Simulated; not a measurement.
## 1T-HgF2 monolayer in a perpendicular field

What dipole does a perpendicular field induce in the 1T-HgF2 monolayer, and does the gap follow? A positive field points along +c.

Program: an electronic-structure code. Level of theory: plane-wave DFT, PBE-D3(BJ), built-in PAW, in the first sound run; inputs show where later runs differ. Results are calculated unless marked as measured.

This is a report of a sequence of runs, with most program output left out.

### Step 1. Set-up

The cell holds 3 atoms: 2 F and 1 Hg. Its edges and angles: a = 2.568 Å, b = 2.568 Å, c = 35.393 Å, α = 90.0°, β = 90.0°, γ = 120.0°. Vacuum lies along c.

### Step 2. Relaxation

The starting cell is a guess, so the in-plane lattice and the atoms are relaxed first, with the slab cut off from its images along the normal.

The input, input.yaml:

```yaml
crystal:
  lattice:
    - [2.568164, 0.0, 0.0]
    - [-1.284082, 2.2240952651, 0.0]
    - [0.0, 0.0, 35.3925758558]
  atoms:
    - { symbol: F, position: [0.6666666667, 0.3333333333, 0.4690249183] }
    - { symbol: Hg, position: [0.0, 0.0, 0.5] }
    - { symbol: F, position: [0.3333333333, 0.6666666667, 0.5309750817] }
  periodic: [true, true, false]
kpoints:
  mp_grid: { grid: [12, 12, 1] }
hamiltonian:
  xc: pbe
  dispersion: d3bj
scf:
  occupations: { method: fermi_dirac, width: 0.05 }
  convergence: { dr2_threshold: 1.0e-09 }
relax:
  f_tol: 0.004
  max_steps: 90
  cell: {}
output:
  write_potential: true
  write_density: true
  volumetric_format: npy
```

Launch:

```
> dft run input.yaml --threads 2 --pin off --max-ram 3072MiB --backend cpu --events-out ev --progress --plain --runs-dir out
```

Elapsed: 1.7 min, on 2 threads of Intel Xeon Platinum 8375C at 2.90GHz (Ice Lake), shared host; peak memory 0.69 GiB; 3.3 min of CPU time.

Step by step:

```tsv
step	energy less that of the first step (eV)	largest force component (eV/Å)	volume (Å³)
1	0.0000	20.4556	202.16
2	-7.8651	10.1541	212.20
3	-11.6306	3.8292	229.11
4	-12.8523	1.4735	250.71
5	-13.2067	0.3875	273.11
6	-13.2206	0.0961	275.95
7	-13.2220	0.0007	275.42
8	-13.2221	0.0001	275.28
9*	-13.7150	0.0215	275.28
10	-14.0396	0.0361	298.76
11	-14.2495	0.1333	323.26
12	-14.3252	0.1091	348.67
13	-14.3252	0.0017	351.33
14*	-14.5739	0.0087	351.33
15	-14.6881	0.2019	378.49
16	-14.7101	0.0514	406.06
17	-14.7163	0.0142	401.62
18	-14.7158	0.0016	402.14
19*	-14.7743	0.0062	402.14
20	-14.7766	0.0014	408.09
21	-14.7758	0.0036	411.91
22*	-14.7804	0.0031	411.91
```

Relaxation steps marked * repeat the geometry before them on a plane-wave basis chosen anew for their cell, so energy and pressure can jump there.

Forces are held to the 12 operations that the run works with; a distortion that breaks them can't arise in this run.

```tsv
cell as run	before	after	change
a (Å)	2.568	3.666	+42.7 %
b (Å)	2.568	3.666	+42.7 %
```

The atoms that moved most (Å, along periodic axes as changes of fractional coordinates times the final cell, across vacuum about the mean position):

```tsv
atom	dx	dy	dz	length
F3	0.000	0.000	-0.082	0.082
F1	0.000	0.000	0.082	0.082
```

The relaxed structure:

```cif
data_structure
_symmetry_space_group_name_H-M 'P 1'
_symmetry_Int_Tables_number 1
_cell_length_a 3.6659
_cell_length_b 3.6659
_cell_length_c 35.3926
_cell_angle_alpha 90.000
_cell_angle_beta 90.000
_cell_angle_gamma 120.000
_cell_volume 411.91
loop_
_atom_site_label
_atom_site_type_symbol
_atom_site_fract_x
_atom_site_fract_y
_atom_site_fract_z
_atom_site_occupancy
F1 F 0.66667 0.33333 0.47133 1
Hg2 Hg 0.00000 0.00000 0.50000 1
F3 F 0.33333 0.66667 0.52867 1
```

Numbers from this step:

- gap on the k-mesh: 1.860 eV

The lattice constant a goes from 2.568 to 3.666 Å.

### Step 3. Single point, field 0, start network

A sawtooth potential applies the field, turning back in the middle of the vacuum. With the dipole correction the typed value is the field outside the slab. The induced dipole is small, so the SCF threshold is tight.

The cell differs from the one that the last finished run ended in (c 35.393 → 20.029 Å).

The input, input.yaml:

```yaml
crystal:
  lattice:
    - [3.6658962424, 0.0, 0.0]
    - [-1.8329481212, 3.1747592735, 0.0]
    - [0.0, 0.0, 20.0292834572]
  atoms:
    - { symbol: F, position: [0.6666666667, 0.3333333333, 0.4493420855] }
    - { symbol: Hg, position: [0.0, 0.0, 0.5] }
    - { symbol: F, position: [0.3333333333, 0.6666666667, 0.5506579145] }
kpoints:
  mp_grid: { grid: [18, 18, 1] }
  band_path:
    path: [[0, 0, 0], [0.5, 0, 0], [0.33333333, 0.33333333, 0], [0, 0, 0]]
    npoints: 16
hamiltonian:
  xc: pbe
  dispersion: d3bj
scf:
  occupations: { method: fermi_dirac, width: 0.05 }
  convergence: { dr2_threshold: 1.0e-10 }
efield:
  axis: 3
  dipole_correction: true
  ramp_position: 0.97
  ramp_width: 0.06
  amplitude: 0
output:
  dos: { projected: true, e_range: [-6, 5] }
  bader: true
  write_potential: true
  write_density: true
  volumetric_format: npy
  elf: true
```

Run time: 19 s. Hardware: 2 threads; peak memory 0.58 GiB; 38 s of CPU time.

This step gave:

| Item | Value |
| --- | --- |
| dipole along the normal | -1.16e-6 e·Å |
| gap along the path | 1.860 eV |
| smallest direct gap along the path | 1.860 eV |
| ionisation energy, upper face | 8.183 eV |
| electron affinity, upper face | 6.323 eV |
| gap, the smaller of path and mesh | 1.860 eV |

Running mean over a fixed 2.5 Å (it still follows the layers) of the planar mean; the ramp of the sawtooth is left out. The electron's electrostatic potential energy less the Fermi level by z:

```tsv
z (Å)	electron's electrostatic potential energy less the Fermi level (eV)
3.0	7.20
3.5	7.20
4.0	7.20
4.5	7.20
5.0	7.20
5.5	7.20
6.0	7.19
6.5	7.18
7.0	7.09
7.5	6.39
8.0	4.60
8.5	2.01
9.0	-0.874
9.5	-3.40
10.0	-4.55
10.5	-3.51
11.0	-1.04
11.5	1.84
12.0	4.47
12.5	6.32
13.0	7.08
13.5	7.18
14.0	7.19
14.5	7.20
15.0	7.20
15.5	7.20
16.0	7.20
16.5	7.20
17.0	7.20
```

The density of states has structure finer than the step of the table below, so its rows give means over 0.25 eV, whole bins alone (the curve runs from -6 to 2.85 eV). Peaks (eV: height): -4.840: 12.9, -4.650: 15.7, -4.430: 14.4, -2.880: 21.2, -2.390: 14.5, -1.700: 34.8, -1.150: 13.8.

The density of states by energy, zero at the Fermi level of the run, which the smearing sets inside the gap; means over each step:

```tsv
energy (eV)	density of states (states/eV a cell)
-5.75	7.86
-5.50	6.69
-5.25	3.06
-5.00	4.90
-4.75	7.86
-4.50	8.04
-4.25	1.33
-4.00	2.26
-3.75	3.25
-3.50	2.26
-3.25	4.20
-3.00	7.45
-2.75	5.13
-2.50	5.63
-2.25	0.434
-2.00	0
-1.75	5.45
-1.50	2.57
-1.25	5.90
-1.00	1.57
-0.75	0
-0.50	0
-0.25	0
0.00	0
0.25	0
0.50	0
0.75	0.00325
1.00	0.281
1.25	0.326
1.50	0.351
1.75	0.384
2.00	0.419
2.25	0.463
2.50	0.518
```

Projected DOS per atom over height of the atomic layer and energy from the Fermi level. Layers: F Hg F from below.

Ten even steps from '_' (0.00 states/eV) to '@' (6.72 states/eV), each cell a mean:
```
______
______
______
______
______
______
______
______
______
______
::::::
::..::
______
--__--
--..--
..__..
..::..
__..__
__@@__
..++..
..++..
..**..
```
Columns: height of the atomic layer (Å) from 9 to 11.0; rows upwards: energy from the Fermi level (eV) from -5.96 to 2.86.

Electronic bands along the path, in eV, zero at the Fermi level of the run, which the smearing sets inside the gap:

```tsv
point	band 14	band 15	band 16	band 17	band 18	band 19	band 20	band 21
Γ	-2.89	-2.52	-0.99	-0.99	0.87	5.46	6.94	7.52
halfway	-2.72	-2.39	-1.62	-1.13	2.14	6.51	7.76	8.36
M	-3.53	-2.71	-1.69	-1.14	3.60	7.23	8.38	10.03
halfway	-3.04	-2.77	-1.69	-1.35	3.73	7.75	8.53	10.17
K	-2.94	-2.94	-1.60	-1.60	3.90	8.77	8.98	8.98
halfway	-2.78	-2.40	-1.67	-1.25	2.47	6.83	7.99	8.60
Γ	-2.89	-2.52	-0.99	-0.99	0.87	5.46	6.94	7.52
```

Valence density in the ca plane at fractional y = 0.000, with atoms of Hg within 0.2 Å of it. It is the smooth field of the valence electrons, not physical close to the nuclei.

Ten steps, logarithmic in the rise over the least value, from '0' (0 e/Å³) to '9' (15 e/Å³), each cell a mean:
```
00000000000000000000258997410000000000000000
00000000000000000000136775210000000000000000
00000000000000000000113432100000000000000000
00000000000000000000111111110000000000000000
00000000000000000000111111110000000000000000
00000000000000000000111111110000000000000000
00000000000000000000112222100000000000000000
00000000000000000000124554200000000000000000
00000000000000000000147886310000000000000000
00000000000000000000258998410000000000000000
```
Columns run along c (16.0 Å, from fractional 0.08 to 0.87 of the cell), rows up along a (3.7 Å). Atoms in or near the plane, at fractional coordinates: Hg at (0.50, 0.00).

ELF in the ca plane at fractional y = 0.000, with atoms of Hg within 0.2 Å of it. It is the smooth field of the valence electrons, not physical close to the nuclei.

Ten even steps from '0' (0.00) to '9' (0.66), each cell a mean:
```
00000000000000000001367987521000000000000000
00000000000000000000146776310000000000000000
00000000000000000000113442110000000000000000
00000000000000000012221111222100000000000000
00000000000000000024541002453100000000000000
00000000000000000013431001343100000000000000
00000000000000000001111221111000000000000000
00000000000000000000124664210000000000000000
00000000000000000001257887420000000000000000
00000000000000000001368997531000000000000000
```
Columns run along c (16.0 Å, from fractional 0.08 to 0.87 of the cell), rows up along a (3.7 Å). Atoms in or near the plane, at fractional coordinates: Hg at (0.50, 0.00).

Electrostatic potential energy in the ca plane at fractional y = 0.000, with atoms of Hg within 0.2 Å of it. With pseudopotentials it is smooth inside the atoms' cores, unlike the true potential.

Ten even steps from '0' (-38 eV) to '9' (3 eV), each cell a mean:
```
99999999999999999999830000589999999999999999
99999999999999999999862002789999999999999999
99999999999999999999987557899999999999999999
99999999999999999999998889999999999999999999
99999999999999999999999999999999999999999999
99999999999999999999999999999999999999999999
99999999999999999999988778999999999999999999
99999999999999999999974225899999999999999999
99999999999999999999840000689999999999999999
99999999999999999999730000489999999999999999
```
Columns run along c (16.0 Å, from fractional 0.08 to 0.87 of the cell; values clipped at the 3rd and 97th percentile), rows up along a (3.7 Å). Atoms in or near the plane, at fractional coordinates: Hg at (0.50, 0.00).

The gap is 1.86 eV, with the valence edge 8.18 eV and the conduction edge 6.32 eV under the upper vacuum level. Spin-orbit coupling, left out in this run, matters for the bands of elements this heavy.

### Step 4. Atoms held, field 0.05 V/Å

Edit input.yaml of step 3 so:

```diff
@@ -25,6 +25,4 @@
   ramp_width: 0.06
-  amplitude: 0
+  amplitude: 0.05
 output:
-  dos: { projected: true, e_range: [-6, 5] }
-  bader: true
   write_potential: true
@@ -32,2 +30 @@
   volumetric_format: npy
-  elf: true
```

Wall time 11 s (2 threads); peak memory 0.55 GiB.

The dipole is 0.00808 e·Å, and the gap 1.860 eV.

### Step 5. Atoms held, field -0.05 V/Å

Edit input.yaml of step 4 so:

```diff
@@ -25,3 +25,3 @@
   ramp_width: 0.06
-  amplitude: 0.05
+  amplitude: -0.05
 output:
```

The job ended after 15 s (2 threads; peak memory 0.55 GiB).

The dipole is -0.00808 e·Å, and the gap 1.860 eV.

### Step 6. Single point, field 0.1 V/Å

Edit input.yaml of step 5 so:

```diff
@@ -23,5 +23,5 @@
   dipole_correction: true
-  ramp_position: 0.97
-  ramp_width: 0.06
-  amplitude: -0.05
+  ramp_position: 0.9136
+  ramp_width: 0.1727
+  amplitude: 0.1
 output:
```

Wall time 13 s (2 threads); peak memory 0.55 GiB.

The dipole is 0.0162 e·Å, and the gap 1.860 eV.

### Step 7. Atoms held, field 0.2 V/Å

Edit input.yaml of step 6 so:

```diff
@@ -25,3 +25,3 @@
   ramp_width: 0.1727
-  amplitude: 0.1
+  amplitude: 0.2
 output:
```

Wall time 11 s (2 threads); peak memory 0.55 GiB.

The dipole is 0.0323 e·Å, and the gap 1.859 eV.

### Step 8. Single point, field 0.3 V/Å

Edit input.yaml of step 7 so:

```diff
@@ -23,6 +23,8 @@
   dipole_correction: true
-  ramp_position: 0.9136
-  ramp_width: 0.1727
-  amplitude: 0.2
+  ramp_position: 0.91
+  ramp_width: 0.1799
+  amplitude: 0.3
 output:
+  dos: { projected: true, e_range: [-6, 5] }
+  bader: true
   write_potential: true
@@ -30 +32,2 @@
   volumetric_format: npy
+  elf: true
```

Wall time 21 s (2 threads); peak memory 0.55 GiB.

The dipole is 0.0485 e·Å, and the gap 1.858 eV.

### Step 9. Response, atoms held

This step: plane-wave DFT, PBE-D3(BJ), built-in PAW; response to a field along the normal, atoms held.

The dipoles give the slope, and the difference of two potentials shows where the field is screened.

This step gave:

- equivalent conductor thickness p/(ε₀AE): 2.512 Å
- distance between the outer atoms: 2.029 Å

Table of dipole of the cell by applied field:

```tsv
applied field (V/Å)	dipole of the cell (e·Å)
-0.050	-0.00808
0.000	-1.2e-6
0.050	0.00808
0.100	0.0162
0.200	0.0323
0.300	0.0485
```

Local field over the applied field, running mean. From the potentials at -0.05 and 0.05 V/Å; running mean over 2.5 Å. Table of local field over applied field by z:

z (Å), local field over applied field and a bar from the least value:
```
     4.01      1.000 ##############################
     4.30      1.000 ##############################
     4.60      1.000 ##############################
     5.04      1.000 ##############################
     5.34      0.999 ##############################
     5.64      0.998 ##############################
     5.93      0.997 ##############################
     6.23      0.993 ##############################
     6.68      0.977 #############################
     6.97      0.955 ############################
     7.27      0.915 ###########################
     7.57      0.858 ########################
     7.86      0.787 #####################
     8.16      0.700 ##################
     8.61      0.556 ############
     8.90      0.463 ########
     9.20      0.377 #####
     9.50      0.305 ##
     9.79      0.265 
    10.24      0.265 
    10.53      0.305 ##
    10.83      0.377 #####
    11.13      0.463 ########
    11.42      0.556 ############
    11.87      0.700 ##################
    12.17      0.787 #####################
    12.46      0.858 ########################
    12.76      0.915 ###########################
    13.06      0.955 ############################
    13.35      0.977 #############################
    13.80      0.993 ##############################
    14.09      0.997 ##############################
    14.39      0.998 ##############################
    14.69      0.999 ##############################
    14.98      1.000 ##############################
    15.43      1.000 ##############################
    15.73      1.000 ##############################
    16.02      1.000 ##############################
```

Electrons, planar mean, per unit field. Table of induced electron density by z:

```tsv
z (Å)	induced electron density (e/Å³ per V/Å)
4.01	4.6e-8
4.45	1.6e-7
4.90	5.7e-7
5.19	1.4e-6
5.64	5.0e-6
6.08	1.7e-5
6.53	5.9e-5
6.97	1.9e-4
7.27	3.9e-4
7.71	0.00108
8.16	0.00246
8.61	0.00281
9.05	0.00262
9.35	0.00212
9.79	-8.0e-5
10.24	8.0e-5
10.68	-0.00212
10.98	-0.00262
11.42	-0.00281
11.87	-0.00246
12.31	-0.00108
12.76	-3.9e-4
13.06	-1.9e-4
13.50	-5.9e-5
13.95	-1.7e-5
14.39	-5.0e-6
14.84	-1.4e-6
15.13	-5.7e-7
15.58	-1.6e-7
16.02	-4.6e-8
```

The smaller of the gaps on the path and on the k-mesh, counted as 0 under 0.03 eV. The gap stays at 1.86 eV for applied field from -0.05 to 0.3 V/Å.

By hand: between -0.05 and 0.05 V/Å the dipole changes by 0.01616 e·Å, a slope of 0.1616 e·Å²/V. A perfect conductor of thickness t has p = ε₀AEt, so t = 180.95 × 0.1616 / 11.638 = 2.51 Å (e/ε₀ = 180.95 V·Å, A in Å²).

The induced dipole is that of a conductor 2.51 Å thick.

### Step 10. Same geometry, cutoff 420 eV, functional LDA

This step: plane-wave DFT, LDA, built-in PAW.

The geometry is kept and the functional is LDA; other changes against the main runs: SCF threshold 1.0e-10 → 1.0e-09 eV, k-mesh 18×18×1 → 12×12×1 and no dispersion term, which doesn't act on the electrons.

The input, input.yaml:

```yaml
crystal:
  lattice:
    - [3.6658962424, 0.0, 0.0]
    - [-1.8329481212, 3.1747592735, 0.0]
    - [0.0, 0.0, 20.0292834572]
  atoms:
    - { symbol: F, position: [0.6666666667, 0.3333333333, 0.4493420855] }
    - { symbol: Hg, position: [0.0, 0.0, 0.5] }
    - { symbol: F, position: [0.3333333333, 0.6666666667, 0.5506579145] }
kpoints:
  mp_grid: { grid: [12, 12, 1] }
hamiltonian:
  xc: lda
scf:
  occupations: { method: fermi_dirac, width: 0.05 }
  convergence: { dr2_threshold: 1.0e-09 }
efield:
  axis: 3
  dipole_correction: true
  ramp_position: 0.9136
  ramp_width: 0.1727
  amplitude: 0.1
output:
  write_potential: true
  write_density: true
  volumetric_format: npy
```

The job ended after 5.3 s (2 threads; peak memory 0.47 GiB).

Numbers from this step:

| Item | Value |
| --- | --- |
| dipole along the normal | 0.01620 e·Å |

The dipole is 0.0162 e·Å.

### Step 11. Same geometry, cutoff 420 eV, functional LDA (run 2)

The same run in the opposite field.

Edit input.yaml of step 10 so:

```diff
@@ -21,3 +21,3 @@
   ramp_width: 0.1727
-  amplitude: 0.1
+  amplitude: -0.1
 output:
```

Elapsed: 4.6 s, on 2 threads; peak memory 0.47 GiB.

The dipole is -0.0162 e·Å.

### Step 12. Response at this level

This step: plane-wave DFT, LDA, built-in PAW; response to a field along the normal, atoms held.

The two signs of the field give the slope at this level.

Numbers from this step:

```
equivalent conductor thickness p/(ε₀AE) : 2.519 Å
```

The induced dipole is that of a conductor 2.52 Å thick.

### Step 13. Same geometry, cutoff 420 eV, functional PBE

This step: plane-wave DFT, PBE, built-in PAW.

The geometry is kept and the functional is PBE; other changes against the main runs: SCF threshold 1.0e-10 → 1.0e-09 eV, k-mesh 18×18×1 → 12×12×1 and no dispersion term, which doesn't act on the electrons.

Edit input.yaml of step 11 so:

```diff
@@ -12,3 +12,3 @@
 hamiltonian:
-  xc: lda
+  xc: pbe
 scf:
@@ -21,3 +21,3 @@
   ramp_width: 0.1727
-  amplitude: -0.1
+  amplitude: 0.1
 output:
```

Run time: 5.4 s. Hardware: 2 threads; peak memory 0.47 GiB; 10 s of CPU time.

The dipole is 0.0162 e·Å.

### Step 14. Same geometry, cutoff 420 eV, functional PBE (run 2)

Edit input.yaml of step 13 so:

```diff
@@ -21,3 +21,3 @@
   ramp_width: 0.1727
-  amplitude: 0.1
+  amplitude: -0.1
 output:
```

It took 4.5 s on 2 threads; peak memory 0.48 GiB.

The dipole is -0.0162 e·Å.

### Step 15. Response at this level

This step: plane-wave DFT, PBE, built-in PAW; response to a field along the normal, atoms held.

The induced dipole is that of a conductor 2.51 Å thick.

### Step 16. Same geometry, cutoff 500 eV, functional r2SCAN

This step: plane-wave DFT, r2SCAN, built-in PAW.

The geometry is kept and the functional is r2SCAN; other changes against the main runs: SCF threshold 1.0e-10 → 1.0e-09 eV, cutoff 420 → 500, k-mesh 18×18×1 → 12×12×1 and no dispersion term, which doesn't act on the electrons.

Edit input.yaml of step 14 so:

```diff
@@ -12,3 +12,3 @@
 hamiltonian:
-  xc: pbe
+  xc: r2scan
 scf:
@@ -21,3 +21,3 @@
   ramp_width: 0.1727
-  amplitude: -0.1
+  amplitude: 0.1
 output:
```

Wall time 19 s (2 threads); peak memory 0.82 GiB; 37 s of CPU time.

The dipole is 0.0156 e·Å.

### Step 17. Same geometry, cutoff 500 eV, functional r2SCAN (run 2)

Edit input.yaml of step 16 so:

```diff
@@ -21,3 +21,3 @@
   ramp_width: 0.1727
-  amplitude: 0.1
+  amplitude: -0.1
 output:
```

It took 16 s on 2 threads; peak memory 0.82 GiB; 31 s of CPU time.

The dipole is -0.0156 e·Å.

(Continued in part 2 of 2.)

[Logs are printed without paths, hosts, clocks, repeated set-up lines and the standing remarks that a program may print on its own settings, such as how far it seeks lower states.]

[Hosts, paths, dates, database ids (printed as entryN), source tags and the programs' standing remarks are cut or masked in the printed files.]

[Maps of the electrostatic potential energy from the program leave out the sawtooth potential of an applied field or a dipole correction, so their vacuum need not be flat; planar profiles and work functions include it.]
